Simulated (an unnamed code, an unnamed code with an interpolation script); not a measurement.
# Ca3P2O8 (Tuite): what limits a Wannier interpolation of GW

Aim: vary the Wannier model and the GW settings for Ca3P2O8 (Tuite) and see what the interpolated bands lose.

Program: the unnamed code. Level of theory: maximally localised Wannier functions, LDA, plane waves, PAW; PAW set soft_1. Results are calculated unless marked as measured.

### 1. Set-up

It takes space group R-3m (No. 166, trigonal). Conventional cell: a = 5.249 Å, b = 5.249 Å, c = 18.674 Å, α = 90.00°, β = 90.00°, γ = 120.00°. Nearest to Ca lie 6 O at 2.44 Å. Ca has 10 O at 2.24 to 2.69 Å nearest. Nearest to P lie 4 O at 1.53 Å. Nearest to O lie 1 P at 1.53 Å and 1 Ca at 2.24 Å. Nearest to O lie 1 P at 1.53 Å and 4 Ca at 2.44 to 2.69 Å. Farther neighbours and most contacts between anions are not listed.

Structure file:

```cif
data_structure
_symmetry_space_group_name_H-M 'R-3m:H'
_symmetry_Int_Tables_number 166
_cell_length_a 5.2487
_cell_length_b 5.2487
_cell_length_c 18.6735
_cell_angle_alpha 90.000
_cell_angle_beta 90.000
_cell_angle_gamma 120.000
_cell_volume 445.51
loop_
_atom_site_label
_atom_site_type_symbol
_atom_site_symmetry_multiplicity
_atom_site_Wyckoff_symbol
_atom_site_fract_x
_atom_site_fract_y
_atom_site_fract_z
_atom_site_occupancy
Ca1 Ca 3 a 0.00000 0.00000 0.00000 1
Ca2 Ca 6 c 0.00000 0.00000 0.20360 1
P1 P 6 c 0.33333 0.66667 0.07187 1
O1 O 6 c 0.00000 0.00000 0.32350 1
O2 O 18 h 0.17423 0.82577 0.09937 1
```

The cell and positions come from the Crystallography Open Database and are kept as given unless a step says otherwise.

### 2. Wannier model on 8×8×8

Contents of input.yaml:

```yaml
crystal:
  lattice:
    - [2.62435, 1.5151691789, 6.2245]
    - [-2.62435, 1.5151691789, 6.2245]
    - [0.0, -3.0303383579, 6.2245]
  atoms:
    - { symbol: Ca, position: [0.0, 0.0, 0.0] }
    - { symbol: Ca, position: [0.2036, 0.2036, 0.2036] }
    - { symbol: Ca, position: [0.7964, 0.7964, 0.7964] }
    - { symbol: P, position: [0.4052, 0.4052, 0.4052] }
    - { symbol: P, position: [0.5948, 0.5948, 0.5948] }
    - { symbol: O, position: [0.3235, 0.3235, 0.3235] }
    - { symbol: O, position: [0.6765, 0.6765, 0.6765] }
    - { symbol: O, position: [0.2736, 0.7509, 0.2736] }
    - { symbol: O, position: [0.2736, 0.2736, 0.7509] }
    - { symbol: O, position: [0.7509, 0.2736, 0.2736] }
    - { symbol: O, position: [0.7264, 0.2491, 0.7264] }
    - { symbol: O, position: [0.2491, 0.7264, 0.7264] }
    - { symbol: O, position: [0.7264, 0.7264, 0.2491] }
kpoints:
  mp_grid: { grid: [4, 4, 4] }
hamiltonian:
  xc: lda
  pseudopotentials: { kind: paw, paw: { folder: soft_1 }, xc_functional: pbe }
scf:
  occupations: { method: fixed }
  n_extra_bands: 78
output:
  wannier:
    kmesh: [8, 8, 8]
    projections:
      - { species: Ca, l: s, shell: 4 }
      - { species: O, l: p, shell: 2 }
      - { species: P, l: s, shell: 3 }
      - { species: P, l: p, shell: 3 }
    minimise: true
    write_hr: true
    seedname: w
    conv_tol: 1.0e-06
    max_iter: 20000
    stability_check: false
    disentanglement:
      window: [3.08, 20.73]
      frozen_window: [3.08, 12.75]
      conv_tol: 1.0e-08
```

On the command line:

```
$ dft run input.yaml --threads 2 --pin off --max-ram 92160MiB --backend cuda --events-out ev --progress --plain --runs-dir out --devices 1 --max-vram 13GiB
```

Numbers of over 12 decimals in the logs are rounded to 6 here.

The log of the run:

```text
scf.n_extra_bands = 78 over 44 filled bands (N_el = 88.0): the run solves 122 bands
GPUs: using 1 of 1 available (devices: 1).
Engine: dft, x86_64-unknown-linux-gnu
Pseudopotentials: kind: paw
Pseudopotential: Ca, paw, valence charge 10, recommended cutoff 420 eV (normal), soft_1/Ca.paw
Pseudopotential: P, paw, valence charge 5, recommended cutoff 420 eV (normal), soft_1/P.paw
Pseudopotential: O, paw, valence charge 6, recommended cutoff 420 eV (normal), soft_1/O.paw
Functional definition: SPW92
  exchange = slater_x
  correlation = pw_c
device memory: the entry about to start is reckoned to put 3.5 GiB on a device that reports 33.0 GiB free (of which the cap on the GPU budget leaves the run 13.0 GiB)
GPU FFT provider: cuFFT
GPU libraries: cuBLAS 13.8.2, cuFFT 12.4.0, cuSOLVER 12.3.4
Crystal: 13 atoms, lattice volume = 148.504 Å³
Basis set: ecut = 420 eV, 2901 PW (Γ)
Bands: 122, of which v1, the nominal top of the filled ones, is band 44 counted from 1 (43 counted from 0)
Symmetry: 12 space group operations
Space group: R-3m (ITA 166), of the structure as read, at distance tolerance 5.3e-5 Å
k-points: 13 of 64
Non-local potential: Ca, projectors of the file, l = 0: 3, l = 1: 2, l = 2: 2
Non-local potential: P, projectors of the file, l = 0: 2, l = 1: 2, l = 2: 1
Non-local potential: O, projectors of the file, l = 0: 2, l = 1: 2, l = 2: 1
PAW form: soft (Blöchl's): semilocal exchange-correlation on the pseudo side does not see the compensation charge
PAW frozen core: Ca, regenerated for the run's functional, and the local potential with it (the file was generated under x = pbe(κ = 0.804, μ = 0.219515), c = pbe(β = 0.066725))
PAW frozen core: P, regenerated for the run's functional, and the local potential with it (the file was generated under x = pbe(κ = 0.804, μ = 0.219515), c = pbe(β = 0.066725))
PAW frozen core: O, regenerated for the run's functional, and the local potential with it (the file was generated under x = pbe(κ = 0.804, μ = 0.219515), c = pbe(β = 0.066725))
PAW one-centre angular grid: Ca, 110 points (default); XC on 64 Gauss nodes
PAW one-centre angular grid: P, 110 points (default); XC on 64 Gauss nodes
PAW one-centre angular grid: O, 110 points (default); XC on 64 Gauss nodes
Initial density: superposition of atomic densities (chi_scale 0.1, normalization cell, long waves kept (reshape's long-wave potential 0.09 eV rms))
Initial wavefunctions: pseudopotential atomic-orbital guess
GPU buffer pool allocated for 110592 grid points (all kernels)
GPU transforms: local potential and band sums: pruned to the plane-wave sphere, on 48×48×48
Functional: x = slater, c = lda
[...]
SCF iter   3: F=—  HF=-11230.625418 eV  |F-HF|=—  |Δ(HF+E_count)|=   3.30e-1  Δρ=1.44e-2  dr2=1.77e-1  ethr=1.55e-3  ⟨swp⟩=3.2  Hψ=1272  notcnv=0  defer=983
SCF iter   4: F=—  HF=-11230.603988 eV  |F-HF|=—  |Δ(HF+E_count)|=   2.14e-2  Δρ=7.86e-3  dr2=7.13e-2  ethr=2.01e-4  ⟨swp⟩=2.8  Hψ=1478  notcnv=0  defer=987
SCF iter   5: F=—  HF=-11230.587341 eV  |F-HF|=—  |Δ(HF+E_count)|=   1.66e-2  Δρ=1.15e-3  dr2=1.19e-3  ethr=8.11e-5  ⟨swp⟩=2.0  Hψ=1565  notcnv=0  defer=986
SCF iter   6: F=—  HF=-11230.587403 eV  |F-HF|=—  |Δ(HF+E_count)|=   6.20e-5  Δρ=5.88e-4  dr2=3.18e-4  ethr=1.35e-6  ⟨swp⟩=2.2  Hψ=1128  notcnv=0  defer=987
SCF iter   7: F=—  HF=-11230.587339 eV  |F-HF|=—  |Δ(HF+E_count)|=   6.40e-5  Δρ=1.37e-4  dr2=1.41e-5  ethr=3.62e-7  ⟨swp⟩=2.0  Hψ=1157  notcnv=0  defer=986
SCF iter   8: F=—  HF=-11230.587611 eV  |F-HF|=—  |Δ(HF+E_count)|=   2.72e-4  Δρ=1.99e-5  dr2=4.01e-7  ethr=1.60e-8  ⟨swp⟩=2.1  Hψ=1313  notcnv=0  defer=981
SCF iter   9: F=-11230.587611 eV  HF=-11230.587611 eV  |F-HF|=1.40e-9  |Δ(HF+E_count)|=   4.04e-8  Δρ=4.16e-6  dr2=1.28e-8  ethr=1.14e-10  ⟨swp⟩=14.9  Hψ=14380  notcnv=0
SCF 1 converged in 9 iterations: F = -11230.587611 eV  dr2 = 1.28e-8
[...]
device memory: the entry about to start is reckoned to put 4.1 GiB (of the 4.2 GiB reckoned in all, the device holds 0.1 GiB already) on a device that reports 32.5 GiB free (of which the cap on the GPU budget leaves the run 12.9 GiB)
NSCF: frozen V_eff on 13 k-points
[...]
device memory: the entry about to start is reckoned to put 3.2 GiB on a device that reports 33.0 GiB free (of which the cap on the GPU budget leaves the run 13.0 GiB)
NSCF: frozen V_eff on 68 k-points
the Wannier pass solved 68 of the 512 points of its mesh, and has the states at the others by symmetry: states obtained by the crystal's operations at points that were solved too leave a residual of 3.79e-13 eV (read by the count's bands and the next), within 8.33e-6 eV
SCF converged after 9 iterations
Free energy (F): -11230.587611 eV
Harris-Foulkes:  -11230.587611 eV  (|F-HF|=1.40e-9)
Internal energy: -11230.587611 eV  (E = F + TS)
E sigma→0 (E₀):  -11230.587611 eV
Fermi energy:    6.835649 eV
--- Per-component energies (eV) ---
  E_band       = -392.832017
  E_kinetic    = 2279.666816
  E_local      = -4554.111959  (includes V_loc(G=0)·N_el)
  E_nonlocal   = 777.160799
  E_hartree    = 1518.021300
  E_xc         = -1097.368042
  E_vxc        = -1335.061036  (∫ρ·V_xc dr)
  E_paw        = -4744.753596  (= ΣΔE_a)
  E_vpaw       = -596.532530  (= ΣTr[D̂ρ^β])
  E_aug_tail   = 0.006356  (compensation charges beyond the density's cutoff)
  E_ewald      = -5411.068858
  E_core_change = 1.859573  (= ΣΔE_core)
  E_smearing   = -0.000000  (= −TS)
  E_closure    = 0.000000  (closes the sum)
  Σ components = -11230.587611   (vs F -11230.587611, Δ=0.00e0)
--- Band table (eV; the first three rows and the last of 13) ---
  k-point 0: bands = [... 40 lower, 6.3709, 6.3709, 6.4638, 6.7575, 12.2475, 12.5714, 12.5714, 13.7623, ... 74 higher]
  k-point 1: bands = [... 40 lower, 6.2379, 6.3248, 6.4346, 6.6186, 12.6842, 12.9937, 13.0838, 13.6932, ... 74 higher]
  k-point 2: bands = [... 40 lower, 6.2486, 6.3054, 6.3085, 6.6101, 13.2126, 13.2600, 13.3274, 13.7089, ... 74 higher]
  k-point 12: bands = [... 40 lower, 6.4841, 6.7357, 6.8356, 6.8356, 12.2881, 12.2881, 13.1772, 13.3968, ... 74 higher]
```

Wall time 38 s (1 × NVIDIA H100 80GB HBM3 (shared by 6 runs) with 2 threads of AMD EPYC 7R13 (Zen 3), shared host); peak memory 2.2 GiB.

In the SCF lines HF is the Harris–Foulkes energy and dr2 the Hartree energy of the density residual, in eV; the loop may stop once dr2 is under the threshold and the program's other checks hold. Hψ counts applications of the Hamiltonian.

The run ended with an error after its SCF cycle had converged; no result of it is taken.

### 3. Wannier model on 8×8×8

Localised functions give a small Hamiltonian that interpolates between mesh points at no cost.

input.yaml, as its differences from that of step 2:

```diff
@@ -42,3 +42,3 @@
     disentanglement:
-      window: [3.08, 20.73]
+      window: [3.08, 25.87]
       frozen_window: [3.08, 12.75]
```

The log of the run:

```text
[...]
GPUs: using 1 of 1 available (devices: 1).
[...]
GPU FFT provider: cuFFT
GPU libraries: cuBLAS 13.8.2, cuFFT 12.4.0, cuSOLVER 12.3.4
Crystal: 13 atoms, lattice volume = 148.504 Å³
Basis set: ecut = 420 eV, 2901 PW (Γ)
Bands: 122, of which v1, the nominal top of the filled ones, is band 44 counted from 1 (43 counted from 0)
Symmetry: 12 space group operations
[...]
k-points: 13 of 64
[...]
GPU buffer pool allocated for 110592 grid points (all kernels)
[...]
SCF iter   1: F=—  HF=-11236.877859 eV  |F-HF|=—  |Δ(HF+E_count)|=         —  Δρ=8.16e-2  dr2=1.81e1  ethr=3.10e-3  ⟨swp⟩=5.9  Hψ=6092  notcnv=0  defer=971
[...]
SCF iter   9: F=-11230.587611 eV  HF=-11230.587611 eV  |F-HF|=1.40e-9  |Δ(HF+E_count)|=   4.04e-8  Δρ=4.16e-6  dr2=1.28e-8  ethr=1.14e-10  ⟨swp⟩=14.9  Hψ=14380  notcnv=0
SCF 1 converged in 9 iterations: F = -11230.587611 eV  dr2 = 1.28e-8
[...]
NSCF: frozen V_eff on 13 k-points
[...]
SCF converged after 9 iterations
Free energy (F): -11230.587611 eV
[...]
Internal energy: -11230.587611 eV  (E = F + TS)
E sigma→0 (E₀):  -11230.587611 eV
Fermi energy:    6.835649 eV
[...]
--- Band table (eV; the first three rows and the last of 13) ---
  k-point 0: bands = [... 40 lower, 6.3709, 6.3709, 6.4638, 6.7575, 12.2475, 12.5714, 12.5714, 13.7623, ... 74 higher]
  k-point 1: bands = [... 40 lower, 6.2379, 6.3248, 6.4346, 6.6186, 12.6842, 12.9937, 13.0838, 13.6932, ... 74 higher]
  k-point 2: bands = [... 40 lower, 6.2486, 6.3054, 6.3085, 6.6101, 13.2126, 13.2600, 13.3274, 13.7089, ... 74 higher]
  k-point 12: bands = [... 40 lower, 6.4841, 6.7357, 6.8356, 6.8356, 12.2881, 12.2881, 13.1772, 13.3968, ... 74 higher]
Wannier search: line search 1 of at most 20000: gauge-dependent spread (as the search counts it) 263.6878211 Å², largest recent change 3.1e1 Å² against conv_tol 1.0e-6 Å², 0 stops escaped
[...]
WARN: <dir> 3200 periodic images of 3170 elements of H(R) lie 4.88e-4 to 1.95e-3 Å beyond their element's nearest image, near the 9.77e-4 Å window within which an element is shared among its images; whether they share it moves the interpolated H(k) by 5.5e-3 eV (Frobenius norm, root mean square over the Brillouin zone); at the model's own mesh points H(k) does not change
```

The job ended after 1.7 min (1 × NVIDIA H100 80GB HBM3 (shared by 6 runs) with 2 threads; peak memory 2.3 GiB; 2 min of CPU time).

Numbers from this step:

```
gauge-invariant spread     : 57.63 Å²
diagonal spread            : 0.02283 Å²
off-diagonal spread        : 5.901 Å²
total spread               : 63.56 Å²
least projectability       : 7.44e-10
localisation steps         : 1367
disentanglement steps      : 1814
r.m.s. interpolation error : 8.10e-4 eV
r.m.s. error near the gap  : 0.001063 eV
```

Near the gap the model misses directly solved bands by 1.1 meV r.m.s. and by 15 meV at most in the window tested. This tests the starting bands, not the corrections carried with them.

Frozen up to 5.91 eV; above it the model need not follow the bands. Electronic bands along the path, in eV, zero at the valence-band top:

| point | band 41 | band 42 | band 43 | band 44 | band 45 | band 46 | band 47 | band 48 |
| --- | --- | --- | --- | --- | --- | --- | --- | --- |
| Γ | -0.46 | -0.46 | -0.37 | -0.08 | 5.41 | 5.74 | 5.74 | 6.93 |
| halfway | -0.36 | -0.20 | -0.20 | -0.09 | 5.60 | 5.60 | 5.74 | 7.08 |
| T | -0.35 | -0.10 | 0.00 | 0.00 | 5.45 | 5.45 | 6.69 | 6.72 |
| halfway | -0.47 | -0.38 | -0.18 | -0.07 | 5.65 | 5.81 | 7.18 | 7.29 |
| H2 | -0.58 | -0.44 | -0.37 | -0.30 | 6.20 | 6.75 | 7.16 | 7.81 |
| jump to H0 | -0.58 | -0.44 | -0.37 | -0.30 | 6.20 | 6.75 | 7.16 | 7.81 |
| halfway | -0.57 | -0.49 | -0.46 | -0.32 | 6.30 | 6.91 | 6.95 | 7.82 |
| L | -0.59 | -0.53 | -0.53 | -0.23 | 6.54 | 6.63 | 6.63 | 7.79 |
| halfway | -0.60 | -0.51 | -0.40 | -0.22 | 5.85 | 6.20 | 6.48 | 7.53 |
| Γ | -0.46 | -0.46 | -0.37 | -0.08 | 5.41 | 5.74 | 5.74 | 6.93 |
| halfway | -0.60 | -0.53 | -0.41 | -0.28 | 6.13 | 6.22 | 6.85 | 7.64 |
| S0 | -0.54 | -0.46 | -0.44 | -0.29 | 6.21 | 6.94 | 7.12 | 7.83 |
| jump to S2 | -0.54 | -0.46 | -0.44 | -0.29 | 6.21 | 6.94 | 7.12 | 7.83 |
| halfway | -0.59 | -0.47 | -0.31 | -0.22 | 6.23 | 6.67 | 6.88 | 7.76 |
| F | -0.62 | -0.48 | -0.22 | -0.19 | 6.29 | 6.52 | 6.73 | 7.71 |
| halfway | -0.62 | -0.37 | -0.36 | -0.19 | 5.84 | 6.11 | 6.57 | 7.51 |
| Γ | -0.46 | -0.46 | -0.37 | -0.08 | 5.41 | 5.74 | 5.74 | 6.93 |

The same for Kohn-Sham, solved directly:

| point | band 41 | band 42 | band 43 | band 44 | band 45 | band 46 | band 47 | band 48 |
| --- | --- | --- | --- | --- | --- | --- | --- | --- |
| Γ | -0.46 | -0.46 | -0.37 | -0.08 | 5.41 | 5.74 | 5.74 | 6.93 |
| T | -0.35 | -0.10 | 0.00 | 0.00 | 5.45 | 5.45 | 6.34 | 6.56 |
| H2 | -0.58 | -0.44 | -0.37 | -0.30 | 6.08 | 6.61 | 6.74 | 7.07 |
| H0 | -0.58 | -0.44 | -0.37 | -0.30 | 6.08 | 6.61 | 6.74 | 7.07 |
| L | -0.59 | -0.53 | -0.53 | -0.23 | 6.38 | 6.42 | 6.49 | 6.87 |
| Γ | -0.46 | -0.46 | -0.37 | -0.08 | 5.41 | 5.74 | 5.74 | 6.93 |
| S0 | -0.54 | -0.46 | -0.44 | -0.29 | 6.09 | 6.65 | 6.82 | 7.05 |
| S2 | -0.54 | -0.46 | -0.44 | -0.29 | 6.09 | 6.65 | 6.82 | 7.05 |
| F | -0.62 | -0.48 | -0.22 | -0.19 | 6.18 | 6.41 | 6.63 | 6.82 |
| Γ | -0.46 | -0.46 | -0.37 | -0.08 | 5.41 | 5.74 | 5.74 | 6.93 |

### 4. Wannier model on 4×4×4

input.yaml, as its differences from that of step 3:

```diff
@@ -29,3 +29,3 @@
   wannier:
-    kmesh: [8, 8, 8]
+    kmesh: [4, 4, 4]
     projections:
```

The log of the run:

```text
scf.n_extra_bands = 78 over 44 filled bands (N_el = 88.0): the run solves 122 bands
GPUs: using 1 of 1 available (devices: 1).
Engine: dft, x86_64-unknown-linux-gnu
Pseudopotentials: kind: paw
Pseudopotential: Ca, paw, valence charge 10, recommended cutoff 420 eV (normal), soft_1/Ca.paw
Pseudopotential: P, paw, valence charge 5, recommended cutoff 420 eV (normal), soft_1/P.paw
Pseudopotential: O, paw, valence charge 6, recommended cutoff 420 eV (normal), soft_1/O.paw
Functional definition: SPW92
  exchange = slater_x
  correlation = pw_c
device memory: the entry about to start is reckoned to put 3.5 GiB on a device that reports 55.8 GiB free (of which the cap on the GPU budget leaves the run 13.0 GiB)
GPU FFT provider: cuFFT
GPU libraries: cuBLAS 13.8.2, cuFFT 12.4.0, cuSOLVER 12.3.4
Crystal: 13 atoms, lattice volume = 148.504 Å³
Basis set: ecut = 420 eV, 2901 PW (Γ)
Bands: 122, of which v1, the nominal top of the filled ones, is band 44 counted from 1 (43 counted from 0)
Symmetry: 12 space group operations
Space group: R-3m (ITA 166), of the structure as read, at distance tolerance 5.3e-5 Å
k-points: 13 of 64
Non-local potential: Ca, projectors of the file, l = 0: 3, l = 1: 2, l = 2: 2
Non-local potential: P, projectors of the file, l = 0: 2, l = 1: 2, l = 2: 1
Non-local potential: O, projectors of the file, l = 0: 2, l = 1: 2, l = 2: 1
PAW form: soft (Blöchl's): semilocal exchange-correlation on the pseudo side does not see the compensation charge
PAW frozen core: Ca, regenerated for the run's functional, and the local potential with it (the file was generated under x = pbe(κ = 0.804, μ = 0.219515), c = pbe(β = 0.066725))
[...]
NSCF: frozen V_eff on 13 k-points
[...]
device memory: the entry about to start is reckoned to put 2.8 GiB on a device that reports 53.2 GiB free (of which the cap on the GPU budget leaves the run 13.0 GiB)
NSCF: frozen V_eff on 16 k-points
the Wannier pass solved 16 of the 64 points of its mesh, and has the states at the others by symmetry: states obtained by the crystal's operations at points that were solved too leave a residual of 4.64e-13 eV (read by the count's bands and the next), within 8.33e-6 eV
SCF converged after 9 iterations
Free energy (F): -11230.587611 eV
Harris-Foulkes:  -11230.587611 eV  (|F-HF|=1.40e-9)
Internal energy: -11230.587611 eV  (E = F + TS)
E sigma→0 (E₀):  -11230.587611 eV
Fermi energy:    6.835649 eV
--- Per-component energies (eV) ---
  E_band       = -392.832017
  E_kinetic    = 2279.666816
  E_local      = -4554.111959  (includes V_loc(G=0)·N_el)
  E_nonlocal   = 777.160799
  E_hartree    = 1518.021300
  E_xc         = -1097.368042
  E_vxc        = -1335.061036  (∫ρ·V_xc dr)
  E_paw        = -4744.753596  (= ΣΔE_a)
  E_vpaw       = -596.532530  (= ΣTr[D̂ρ^β])
  E_aug_tail   = 0.006356  (compensation charges beyond the density's cutoff)
  E_ewald      = -5411.068858
  E_core_change = 1.859573  (= ΣΔE_core)
  E_smearing   = -0.000000  (= −TS)
  E_closure    = 0.000000  (closes the sum)
  Σ components = -11230.587611   (vs F -11230.587611, Δ=0.00e0)
--- Band table (eV; the first three rows and the last of 13) ---
  k-point 0: bands = [... 40 lower, 6.3709, 6.3709, 6.4638, 6.7575, 12.2475, 12.5714, 12.5714, 13.7623, ... 74 higher]
  k-point 1: bands = [... 40 lower, 6.2379, 6.3248, 6.4346, 6.6186, 12.6842, 12.9937, 13.0838, 13.6932, ... 74 higher]
  k-point 2: bands = [... 40 lower, 6.2486, 6.3054, 6.3085, 6.6101, 13.2126, 13.2600, 13.3274, 13.7089, ... 74 higher]
  k-point 12: bands = [... 40 lower, 6.4841, 6.7357, 6.8356, 6.8356, 12.2881, 12.2881, 13.1772, 13.3968, ... 74 higher]
```

It took 18 s on 1 × NVIDIA H100 80GB HBM3 (shared by 6 runs) with 2 threads; peak memory 1.1 GiB.

The run ended with an error after its SCF cycle had converged; no result of it is taken.

(Continued in part 2 of 2.)

[Paths, hosts, dates, memory and timing lines, banners, echoed tables and standing remarks are left out of the program output.]

[Logs are printed without paths, hosts, clocks, repeated set-up lines and the standing remarks that a program may print on its own settings, such as how far it seeks lower states.]

[Runs of the session that timed out or met a known fault of the program may be left out.]

[Hosts, paths, dates, database ids (printed as entryN), source tags and the programs' standing remarks are cut or masked in the printed files.]
